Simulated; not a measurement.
## Scatterers in a linear La chain

Which defect blocks the current most, and in which spin?

Program: an electronic-structure code. Level of theory: DFT PBE, plane waves, PAW; relaxation of a chain's period, in the first sound run; inputs show where later runs differ. Results are calculated unless marked as measured.

## 1. The structure

The cell holds 1 atom: 1 La. Its edges and angles: a = 7.500 Å, b = 7.500 Å, c = 3.850 Å, α = 90.0°, β = 90.0°, γ = 90.0°. Vacuum lies along a and b. The structure's axis is c.

## 2. Relaxing the period

Band widths follow the bond lengths, so the chain is relaxed first. The atoms and the third cell vector are free; the box across stays fixed as vacuum. Moments are seeded so that a magnetic state can form if it lies lower. A Fermi-Dirac smearing is set since the result may be a metal. The pressure printed is a third of the stress's trace over the whole box, vacuum included; only the stress along the axis is relaxed.

The input, input.yaml:

```yaml
crystal:
  lattice:
    - [7.5, 0.0, 0.0]
    - [0.0, 7.5, 0.0]
    - [0.0, 0.0, 3.8502]
  atoms:
    - { symbol: La, position: [0.5, 0.5, 0.0], spin: 1.0 }
magnetization:
  spin_polarized: true
kpoints:
  mp_grid: { grid: [1, 1, 21] }
scf:
  occupations: { method: fermi_dirac, width: 0.05 }
hamiltonian:
  xc: pbe
relax:
  cell: { fix: [a, b, alpha, beta, gamma] }
  max_steps: 60
```

On the command line:

```sh
dft run input.yaml --threads 4 --pin off --max-ram 8192MiB --backend cpu --events-out ev --progress --plain --runs-dir out
```

Numbers of over 12 decimals in the logs are rounded to 6 here.

What it wrote:

```text
Engine: dft, aarch64-unknown-linux-gnu
Pseudopotentials: kind: paw
Pseudopotential: La, paw, valence charge 11, recommended cutoff 420 eV (normal), La.paw
Functional definition: PBE
  parameter kappa = 0.804
  parameter beta = 0.066725
  exchange = pbe_x(kappa = kappa, mu = beta*pi^2/3)
  correlation = pbe_c(beta = beta)
Crystal: 1 atoms, lattice volume = 216.574 Å³
Basis set: ecut = 420 eV, 4229 PW (Γ), exchange–correlation on 108×108×54 points (8 copies of the dense FFT grid, shifted against one another)
Bands: 10, of which v1, the nominal top of the filled ones, is band 6 counted from 1 (5 counted from 0)
Symmetry: 16 space group operations
Space group: P4/mmm (ITA 123), of the structure as read, at distance tolerance 6.0e-5 Å
Magnetic group: BNS 123.339 (UNI 999), of the structure as read, at distance tolerance 6.0e-5 Å
k-points: 11 of 21
Non-local potential: La, projectors of the file, l = 0: 3, l = 1: 2, l = 2: 2, l = 3: 3
PAW form: soft (Blöchl's): semilocal exchange-correlation on the pseudo side does not see the compensation charge
PAW one-centre angular grid: La, 590 points (default); XC on 64 Gauss nodes
Initial density: superposition of atomic densities (neutral atoms: chi_scale 0, normalization atom)
Starting moments: Σ|m| = 1 μB on 1 of 1 site
Initial wavefunctions: pseudopotential atomic-orbital guess
Functional: x = pbe(κ = 0.804, μ = 0.219515), c = pbe(β = 0.066725)
SCF iter   1: F=—  HF=-6247.667289 eV  |F-HF|=—  |Δ(HF+E_count)|=         —  Δρ=2.03e-2 (↑2.03e-2 ↓5.27e-3)  dr2=2.91e0  dr2_m=1.69e-1  M=1.649 μB ∫|m|=1.649 μB  β_m=0.30  ethr=3.10e-3  ⟨swp⟩=4.4  Hψ=2580  notcnv=0
Mixer restart at iter 1: flushing history
automatic band count: the SCF goes on with 14 bands, as 10 were too few: the levels above may hold too much charge
preconditioner: auto → LDOS  [metal: Δε(μ)=0.002 eV  Ē_g=1.012 eV  σ=0.050 eV  W_gap=0.01  n_scr=10 (ndim 8)  ℏωp=4.4 eV  f_vac=0.356  D(μ)=10.18/eV (n_scr^D=86)]
spin=Collinear: LDOS preconditioning applied to the charge; magnetization (m = ρ↑ − ρ↓) channel mixes plain (no charge-response kernel on spin).
SCF iter   2: F=—  HF=-6247.507488 eV  |F-HF|=—  |Δ(HF+E_count)|=   1.60e-1  Δρ=1.08e-2 (↑1.08e-2 ↓4.30e-3)  dr2=1.39e0  dr2_m=3.14e-2  M=1.644 μB ∫|m|=1.644 μB  β_m=0.52  ethr=3.10e-3  ⟨swp⟩=1.8  Hψ=549  notcnv=0  defer=2
SCF iter   3: F=—  HF=-6247.407934 eV  |F-HF|=—  |Δ(HF+E_count)|=   9.96e-2  Δρ=3.41e-3 (↑3.27e-3 ↓3.41e-3)  dr2=1.79e-1  dr2_m=4.16e-3  M=1.783 μB ∫|m|=1.783 μB  β_m=0.59  ethr=3.10e-3  ⟨swp⟩=2.8  Hψ=697  notcnv=0  defer=3
SCF iter   4: F=—  HF=-6247.420992 eV  |F-HF|=—  |Δ(HF+E_count)|=         —  Δρ=2.77e-3 (↑2.77e-3 ↓2.31e-3)  dr2=8.77e-3  dr2_m=1.16e-2  M=1.831 μB ∫|m|=1.831 μB  β_m=0.59  ethr=1.63e-3  ⟨swp⟩=2.1  Hψ=523  notcnv=0  defer=1
Mixer restart at iter 4: flushing history
SCF iter   5: F=—  HF=-6247.428041 eV  |F-HF|=—  |Δ(HF+E_count)|=   7.05e-3  Δρ=1.51e-3 (↑1.51e-3 ↓1.13e-3)  dr2=3.18e-3  dr2_m=3.10e-3  M=1.853 μB ∫|m|=1.853 μB  β_m=0.79  ethr=7.98e-5  ⟨swp⟩=2.1  Hψ=500  notcnv=0
SCF iter   6: F=—  HF=-6247.432432 eV  |F-HF|=—  |Δ(HF+E_count)|=   4.39e-3  Δρ=5.05e-4 (↑5.05e-4 ↓1.39e-4)  dr2=1.00e-3  dr2_m=1.56e-4  M=1.896 μB ∫|m|=1.896 μB  β_m=0.81  ethr=2.89e-5  ⟨swp⟩=2.4  Hψ=625  notcnv=0
SCF iter   7: F=—  HF=-6247.432532 eV  |F-HF|=—  |Δ(HF+E_count)|=   1.00e-4  Δρ=1.76e-4 (↑1.76e-4 ↓9.20e-5)  dr2=2.44e-4  dr2_m=1.80e-5  M=1.896 μB ∫|m|=1.896 μB  β_m=0.90  ethr=9.11e-6  ⟨swp⟩=1.5  Hψ=333  notcnv=0
SCF iter   8: F=—  HF=-6247.432804 eV  |F-HF|=—  |Δ(HF+E_count)|=   2.72e-4  Δρ=7.53e-5 (↑7.53e-5 ↓2.57e-5)  dr2=2.36e-5  dr2_m=2.59e-6  M=1.907 μB ∫|m|=1.907 μB  β_m=0.93  ethr=2.21e-6  ⟨swp⟩=2.2  Hψ=548  notcnv=0
SCF iter   9: F=—  HF=-6247.432827 eV  |F-HF|=—  |Δ(HF+E_count)|=   2.34e-5  Δρ=4.03e-5 (↑4.03e-5 ↓2.14e-5)  dr2=3.11e-6  dr2_m=1.41e-6  M=1.909 μB ∫|m|=1.909 μB  β_m=0.96  ethr=2.14e-7  ⟨swp⟩=2.7  Hψ=472  notcnv=0
SCF iter  10: F=—  HF=-6247.432837 eV  |F-HF|=—  |Δ(HF+E_count)|=   9.85e-6  Δρ=1.97e-5 (↑1.97e-5 ↓9.38e-6)  dr2=8.48e-7  dr2_m=2.87e-7  M=1.909 μB ∫|m|=1.909 μB  β_m=0.98  ethr=2.83e-8  ⟨swp⟩=2.6  Hψ=514  notcnv=0
SCF iter  11: F=—  HF=-6247.432840 eV  |F-HF|=—  |Δ(HF+E_count)|=   2.93e-6  Δρ=7.06e-6 (↑7.06e-6 ↓4.67e-6)  dr2=9.97e-8  dr2_m=5.08e-8  M=1.910 μB ∫|m|=1.910 μB  β_m=0.99  ethr=7.71e-9  ⟨swp⟩=2.0  Hψ=478  notcnv=0
SCF iter  12: F=—  HF=-6247.432841 eV  |F-HF|=—  |Δ(HF+E_count)|=   6.89e-7  Δρ=1.94e-6 (↑1.94e-6 ↓9.38e-7)  dr2=9.89e-9  dr2_m=3.02e-9  M=1.911 μB ∫|m|=1.911 μB  β_m=1.00  ethr=9.07e-10  ⟨swp⟩=2.7  Hψ=547  notcnv=0
SCF iter  13: F=-6247.432841 eV  HF=-6247.432841 eV  |F-HF|=8.90e-10  |Δ(HF+E_count)|=   2.79e-8  Δρ=3.34e-7 (↑3.34e-7 ↓2.13e-7)  dr2=4.02e-10  dr2_m=8.58e-11  M=1.911 μB ∫|m|=1.911 μB  ethr=8.99e-11  ⟨swp⟩=2.1  Hψ=986  notcnv=0
SCF 1 converged in 13 iterations: F = -6247.432841 eV  dr2 = 4.02e-10
  greatest PAW one-centre occupation: 0.973 electrons in one spin orbital (limit 2), on the La atom at site 0 (counted from 0), in its partial waves of l = 0
relax step   1: F+E_penalty+E_count = -6247.43284071 eV  Δ(F+E_penalty+E_count) = +0.000e0 eV  max|allowed force component| = 0.000e0 eV/Å  Δτ_max = 0.0000 Å  P = -1.136 GPa  Ω = 216.574 Å³  fix = [a, b, alpha, beta, gamma]  reactions: a -0.608, b -0.608 GPa  (13 SCF iters, dr2 threshold 1.00e-7 eV, accepted)
Crystal: 1 atoms, lattice volume = 209.365 Å³
Basis set: ecut = 420 eV, 4109 PW (Γ), exchange–correlation on 108×108×54 points (8 copies of the dense FFT grid, shifted against one another)
Bands: 14, of which v1, the nominal top of the filled ones, is band 6 counted from 1 (5 counted from 0)
Initial density: handed on by an earlier stage of this run
Starting moments: Σ|m| = 1 μB on 1 of 1 site; this step starts from the density that it was given
Initial wavefunctions: those handed on with the density
iter 1 solved again at ethr=7.83e-5 eV; its pass at ethr=3.10e-3 eV (dr2=8.62e-3 eV) is discarded
SCF iter   1: F=—  HF=-6247.525579 eV  |F-HF|=—  |Δ(HF+E_count)|=         —  Δρ=9.39e-4 (↑9.39e-4 ↓4.09e-4)  dr2=9.05e-3  dr2_m=3.16e-4  M=1.923 μB ∫|m|=1.923 μB  β_m=0.30  ethr=7.83e-5  ⟨swp⟩=1.6  Hψ=2437  notcnv=0
preconditioner: auto → LDOS  [metal: Δε(μ)=0.037 eV  Ē_g=1.270 eV  σ=0.050 eV  W_gap=0.18  n_scr=8 (ndim 8)  ℏωp=4.4 eV  f_vac=0.292  D(μ)=3.63/eV (n_scr^D=14)]
spin=Collinear: LDOS preconditioning applied to the charge; magnetization (m = ρ↑ − ρ↓) channel mixes plain (no charge-response kernel on spin).
[...]
SCF iter   9: F=-6247.641733 eV  HF=-6247.641733 eV  |F-HF|=1.29e-8  |Δ(HF+E_count)|=   7.24e-7  Δρ=1.24e-6 (↑1.24e-6 ↓9.51e-7)  dr2=5.42e-9  dr2_m=1.23e-9  M=1.923 μB ∫|m|=1.923 μB  β_m=0.99  ethr=8.57e-10  ⟨swp⟩=3.0  Hψ=1161  notcnv=0
SCF iter  10: F=-6247.641733 eV  HF=-6247.641733 eV  |F-HF|=8.67e-10  |Δ(HF+E_count)|=   2.21e-8  Δρ=3.58e-7 (↑3.58e-7 ↓2.47e-7)  dr2=3.00e-10  dr2_m=1.03e-10  M=1.923 μB ∫|m|=1.923 μB  ethr=4.93e-11  ⟨swp⟩=2.0  Hψ=971  notcnv=0
SCF 3 converged in 10 iterations: F = -6247.641733 eV  dr2 = 3.00e-10
relax step   3: F+E_penalty+E_count = -6247.64173347 eV  Δ(F+E_penalty+E_count) = -1.149e-1 eV  max|allowed force component| = 0.000e0 eV/Å  Δτ_max = 0.0000 Å  P = -0.952 GPa  Ω = 198.807 Å³  energy of the carried Pulay correction = +5.995e-5 eV  fix = [a, b, alpha, beta, gamma]  reactions: a -0.660, b -0.660 GPa  (10 SCF iters, dr2 threshold 1.00e-7 eV, accepted)
[...]
relax step   4: F+E_penalty+E_count = -6247.81153494 eV  Δ(F+E_penalty+E_count) = -1.698e-1 eV  max|allowed force component| = 0.000e0 eV/Å  Δτ_max = 0.0000 Å  P = -1.173 GPa  Ω = 187.979 Å³  energy of the carried Pulay correction = +9.961e-5 eV  fix = [a, b, alpha, beta, gamma]  reactions: a -0.591, b -0.591 GPa  (14 SCF iters, dr2 threshold 1.00e-7 eV, accepted)
[...]
relax step   5: F+E_penalty+E_count = -6247.94391705 eV  Δ(F+E_penalty+E_count) = -1.324e-1 eV  max|allowed force component| = 0.000e0 eV/Å  Δτ_max = 0.0000 Å  P = -0.962 GPa  Ω = 177.421 Å³  energy of the carried Pulay correction = +1.408e-4 eV  fix = [a, b, alpha, beta, gamma]  reactions: a -0.636, b -0.636 GPa  (9 SCF iters, dr2 threshold 1.00e-7 eV, accepted)
[...]
relax step   6: F+E_penalty+E_count = -6248.00214378 eV  Δ(F+E_penalty+E_count) = -5.823e-2 eV  max|allowed force component| = 0.000e0 eV/Å  Δτ_max = 0.0000 Å  P = -0.422 GPa  Ω = 166.863 Å³  energy of the carried Pulay correction = +1.845e-4 eV  fix = [a, b, alpha, beta, gamma]  reactions: a -0.688, b -0.688 GPa  (10 SCF iters, dr2 threshold 1.00e-7 eV, accepted)
[...]
relax step   7: F+E_penalty+E_count = -6248.00227768 eV  Δ(F+E_penalty+E_count) = -1.339e-4 eV  max|allowed force component| = 0.000e0 eV/Å  Δτ_max = 0.0000 Å  P = -0.470 GPa  Ω = 167.529 Å³  energy of the carried Pulay correction = +1.817e-4 eV  fix = [a, b, alpha, beta, gamma]  reactions: a -0.684, b -0.684 GPa  (9 SCF iters, dr2 threshold 2.95e-8 eV, accepted)
Basis set: ecut = 420 eV, 3265 PW (Γ), exchange–correlation on 108×108×40 points (8 copies of the dense FFT grid, shifted against one another)
Initial wavefunctions: pseudopotential atomic-orbital guess (no wavefunctions were taken with the density)
iter 1 solved again at ethr=3.77e-7 eV; its pass at ethr=3.10e-3 eV (dr2=4.15e-5 eV) is discarded
SCF iter   1: F=—  HF=-6248.001943 eV  |F-HF|=—  |Δ(HF+E_count)|=         —  Δρ=2.54e-5 (↑2.54e-5 ↓2.54e-5)  dr2=5.67e-7  dr2_m=1.56e-12  M=-0.000 μB ∫|m|=0.000 μB  β_m=0.65  ethr=3.77e-7  ⟨swp⟩=3.5  Hψ=2432  notcnv=0
preconditioner: auto → LDOS  [metal: Δε(μ)=0.078 eV  Ē_g=1.773 eV  σ=0.050 eV  W_gap=0.33  n_scr=8 (ndim 8)  ℏωp=5.0 eV  f_vac=0.350  D(μ)=2.47/eV (n_scr^D=8)]
spin=Collinear: LDOS preconditioning applied to the charge; magnetization (m = ρ↑ − ρ↓) channel mixes plain (no charge-response kernel on spin).
SCF iter   2: F=—  HF=-6248.001945 eV  |F-HF|=—  |Δ(HF+E_count)|=   2.10e-6  Δρ=9.17e-6 (↑9.16e-6 ↓9.17e-6)  dr2=1.14e-7  dr2_m=5.97e-13  M=-0.000 μB ∫|m|=0.000 μB  β_m=0.59  ethr=5.15e-9  ⟨swp⟩=2.7  Hψ=450  notcnv=0
SCF iter   3: F=—  HF=-6248.001945 eV  |F-HF|=—  |Δ(HF+E_count)|=   4.41e-7  Δρ=1.79e-6 (↑1.79e-6 ↓1.79e-6)  dr2=1.13e-8  dr2_m=2.55e-13  M=-0.000 μB ∫|m|=0.000 μB  β_m=0.73  ethr=1.04e-9  ⟨swp⟩=2.6  Hψ=434  notcnv=0
SCF iter   4: F=—  HF=-6248.001945 eV  |F-HF|=—  |Δ(HF+E_count)|=   1.86e-8  Δρ=3.25e-7 (↑3.25e-7 ↓3.22e-7)  dr2=3.89e-10  dr2_m=7.37e-14  M=-0.000 μB ∫|m|=0.000 μB  β_m=0.87  ethr=1.03e-10  ⟨swp⟩=2.6  Hψ=450  notcnv=0
SCF iter   5: F=—  HF=-6248.001945 eV  |F-HF|=—  |Δ(HF+E_count)|=   9.71e-9  Δρ=5.13e-8 (↑5.12e-8 ↓5.13e-8)  dr2=1.11e-11  dr2_m=2.28e-14  M=-0.000 μB ∫|m|=0.000 μB  β_m=0.93  ethr=3.54e-12  ⟨swp⟩=2.5  Hψ=440  notcnv=0
SCF iter   6: F=-6248.001945 eV  HF=-6248.001945 eV  |F-HF|=3.64e-12  |Δ(HF+E_count)|=  3.00e-11  Δρ=9.67e-9 (↑9.53e-9 ↓9.67e-9)  dr2=9.17e-13  dr2_m=4.10e-15  M=-0.000 μB ∫|m|=0.000 μB  ethr=1.00e-12  ⟨swp⟩=4.0  Hψ=1034  notcnv=0
the starting moments were not kept: the SCF closed with an absolute magnetisation of 3.3e-7 μB, where they sum to 1 μB in size (1 site). That is at most 0.1 of that sum. Measured as dr2_m measures the in/out step, that magnetisation stands 9.5e-15 eV from none, at or under the dr2_threshold of 1.0e-11 eV: it is no larger than a step whose dr2_m would equal this threshold.
SCF 8 converged in 6 iterations: F = -6248.001945 eV  dr2 = 9.17e-13
relax step   8: F+E_penalty+E_count = -6248.00194528 eV  Δ(F+E_penalty+E_count) = +3.324e-4 eV  max|allowed force component| = 0.000e0 eV/Å  Δτ_max = 0.0000 Å  P = -0.469 GPa  Ω = 167.529 Å³  fix = [a, b, alpha, beta, gamma]  reactions: a -0.683, b -0.683 GPa  stress off target by 4.15e-2 GPa on what of the cell is left free  SCF on the basis re-selected at this cell (its energy is not comparable with the rows above)  (6 SCF iters)
basis re-selected at this cell: Δ(F+E_penalty+E_count) = +3.324e-4 eV, ΔP = +0.001 GPa vs the last step (what re-selecting the basis moved, of the pressure what is left beyond the Pulay correction that the steps carried, after the strain that the cell walked since its last selection, with what the two solves' SCF thresholds leave and, on support functions, any second-order correction that the steps lacked; it is no measure of the basis error at this ecutwfc). The dense FFT grid was sized anew with the basis: this SCF ran on 54×54×20 points, the steps before it on 54×54×27, so part of this shift can come from that change (see relax.cell in the input reference). [rest of the remark cut]
SCF converged after 6 iterations
Magnetization: -0.0000 μB (5.5000 up, 5.5000 down)
Absolute magnetization: 0.0000 μB (∫|ρ↑−ρ↓|, with the PAW one-centre terms)
Spin contamination: 0.0000 ħ² per cell (⟨S²⟩ above its minimum at these occupations)
Per-site moments (μB) at R_I (Å): [(-1.386860877161608e-7, 1.228546)]
Free energy (F): -6248.001945 eV
Harris-Foulkes:  -6248.001945 eV  (|F-HF|=3.64e-12)
Internal energy: -6247.982123 eV  (E = F + TS)
E sigma→0 (E₀):  -6247.992034 eV
Entropy (-TS):   -0.019822 eV (-19.822 meV/atom)
Fermi energy:    0.129044 eV
--- Per-component energies (eV) ---
  E_band       = -169.093450
  E_kinetic    = 193.450269
  E_local      = -1127.648380  (includes V_loc(G=0)·N_el)
  E_nonlocal   = 95.130059
  E_hartree    = 439.015046
  E_xc         = -137.584977
  E_vxc        = -145.227010  (∫ρ·V_xc dr)
  E_paw        = -5416.131509  (= ΣΔE_a)
  E_vpaw       = -62.828504  (= ΣTr[D̂ρ^β])
  E_aug_tail   = -0.000000  (compensation charges beyond the density's cutoff)
  E_ewald      = -294.212630
  E_smearing   = -0.019822  (= −TS)
  E_closure    = -0.000000  (closes the sum)
  Σ components = -6248.001945   (vs F -6248.001945, Δ=0.00e0)
--- Forces (eV/Å), atoms counted from 1 ---
  atom   1  La     0.00000000     0.00000000     0.00000000
  max |Σ_I F_I| component: 2.52e-29 eV/Å
--- Stress (GPa, compression-positive) ---
       -0.683331       0.000000       0.000000
        0.000000      -0.683331       0.000000
        0.000000       0.000000      -0.041510
  P = ⅓ Tr σ = -0.4694 GPa (-4.694 kbar)
--- Relaxed structure (7 steps of the walk, 7 accepted, 1 SCFs on fresh bases) ---
  F+E_penalty+E_count = -6248.00194528 eV   max|allowed force component| = 0.000e0 eV/Å   (the final SCF, on the basis selected at the relaxed cell)
  cell:  # Å, volume = 167.5290 Å³
    - [7.5, 0.0, 0.0]
    - [0.0, 7.5, 0.0]
    - [0.0, 0.0, 2.978294]
  atoms:
    - { symbol: La, position: [0.5, 0.5, 0.0] }
```

Run time: 15 s. Hardware: 4 threads of Arm Neoverse V1, shared host; peak memory 0.48 GiB; 56 s of CPU time.

Step by step:

```
step  energy less that of the first step (eV)  largest force component (eV/Å)  pressure (GPa)  volume (Å³)
   1                                   0.0000                          0.0000           -1.14       216.57
   2                                  -0.0940                          0.0000           -1.07       209.37
   3                                  -0.2089                          0.0000           -0.95       198.81
   4                                  -0.3787                          0.0000           -1.17       187.98
   5                                  -0.5111                          0.0000           -0.96       177.42
   6                                  -0.5693                          0.0000           -0.42       166.86
   7                                  -0.5694                          0.0000           -0.47       167.53
  8*                                  -0.5691                          0.0000           -0.47       167.53
```

Relaxation steps marked * repeat the geometry before them on a plane-wave basis chosen anew for their cell, so energy and pressure can jump there.

```
cell as run  before  after   change
      c (Å)   3.850  2.978  -22.6 %
```

Final coordinates:

```xyz
1
Lattice="7.5000 0.0000 0.0000 0.0000 7.5000 0.0000 0.0000 0.0000 2.9783" Properties=species:S:1:pos:R:3
La    3.7500    3.7500    0.0000
```

Numbers from this step:

```
energy at zero smearing    : -6247.9920 eV
cell length along the wire : 2.978 Å
```

The cell's length comes to 2.978 Å with no moment. That is -23 % against the start, more than a small adjustment.

The cell shrank by 22.6 % in its periodic edges.

(Part 1 of 5 ends here.)

[Logs are printed without paths, hosts, clocks, repeated set-up lines and the standing remarks that a program may print on its own settings, such as how far it seeks lower states.]

[Hosts, paths, dates, database ids (printed as entryN), source tags and the programs' standing remarks are cut or masked in the printed files.]
